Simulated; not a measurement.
Entries from a set of simulations; values are calculated unless marked as measured.

### 1T-MnBr2 monolayer in a perpendicular field

The cell holds 3 atoms: 2 Br and 1 Mn. Its edges and angles: a = 3.760 Å, b = 3.760 Å, c = 20.996 Å, α = 90.0°, β = 90.0°, γ = 120.0°. Vacuum lies along c.

```yaml
method: plane-wave DFT, LDA+U, built-in PAW (and 2 further levels or steps)
program: unnamed code
settings_of_one_run: cutoff 420 eV, 18×18×1 k-mesh, smearing width 0.05 eV, collinear spin, 1 layers, stack 1T-MnBr2 monolayer, Hubbard terms Mn d U_eff 2 eV, starting moments 0.1 4.41 0.1 μB
cost: 11 runs, 3.3 min in all on 4 threads of Intel Xeon Platinum 8559C (Emerald Rapids), shared host (the runs of this entry)
notes: The run is spin-polarised, with a total moment of 5.00 μB a cell (absolute 5.00). The program’s warnings: stability check not made and xc potential rough in thin density. Semilocal functionals give gaps that are too small, and excitons are not included. Spin-orbit coupling is left out.
gap_without_field: 2.02 eV
ionisation_energy_upper_face: 6.29 eV
electron_affinity_upper_face: 4.27 eV
equivalent_conductor_thickness_atoms_held: 4.59 Å
equivalent_conductor_thickness_atoms_relaxed: 4.83 Å
```

The induced dipole equals that of a perfect conductor 4.59 Å thick, while the outer atoms lie 3.00 Å apart; an out-of-plane ε follows only once a thickness t is chosen, by 1 − 1/ε = 4.59 Å / t. The gap stays within 0.01 eV of 2.02 eV over the fields run, up to 0.35 V/Å in size.

[Logs are printed without paths, hosts, clocks, repeated set-up lines and the standing remarks that a program may print on its own settings, such as how far it seeks lower states.]

[Hosts, paths, dates, database ids (printed as entryN), source tags and the programs' standing remarks are cut or masked in the printed files.]

[Maps of the electrostatic potential energy from the program leave out the sawtooth potential of an applied field or a dipole correction, so their vacuum need not be flat; planar profiles and work functions include it.]
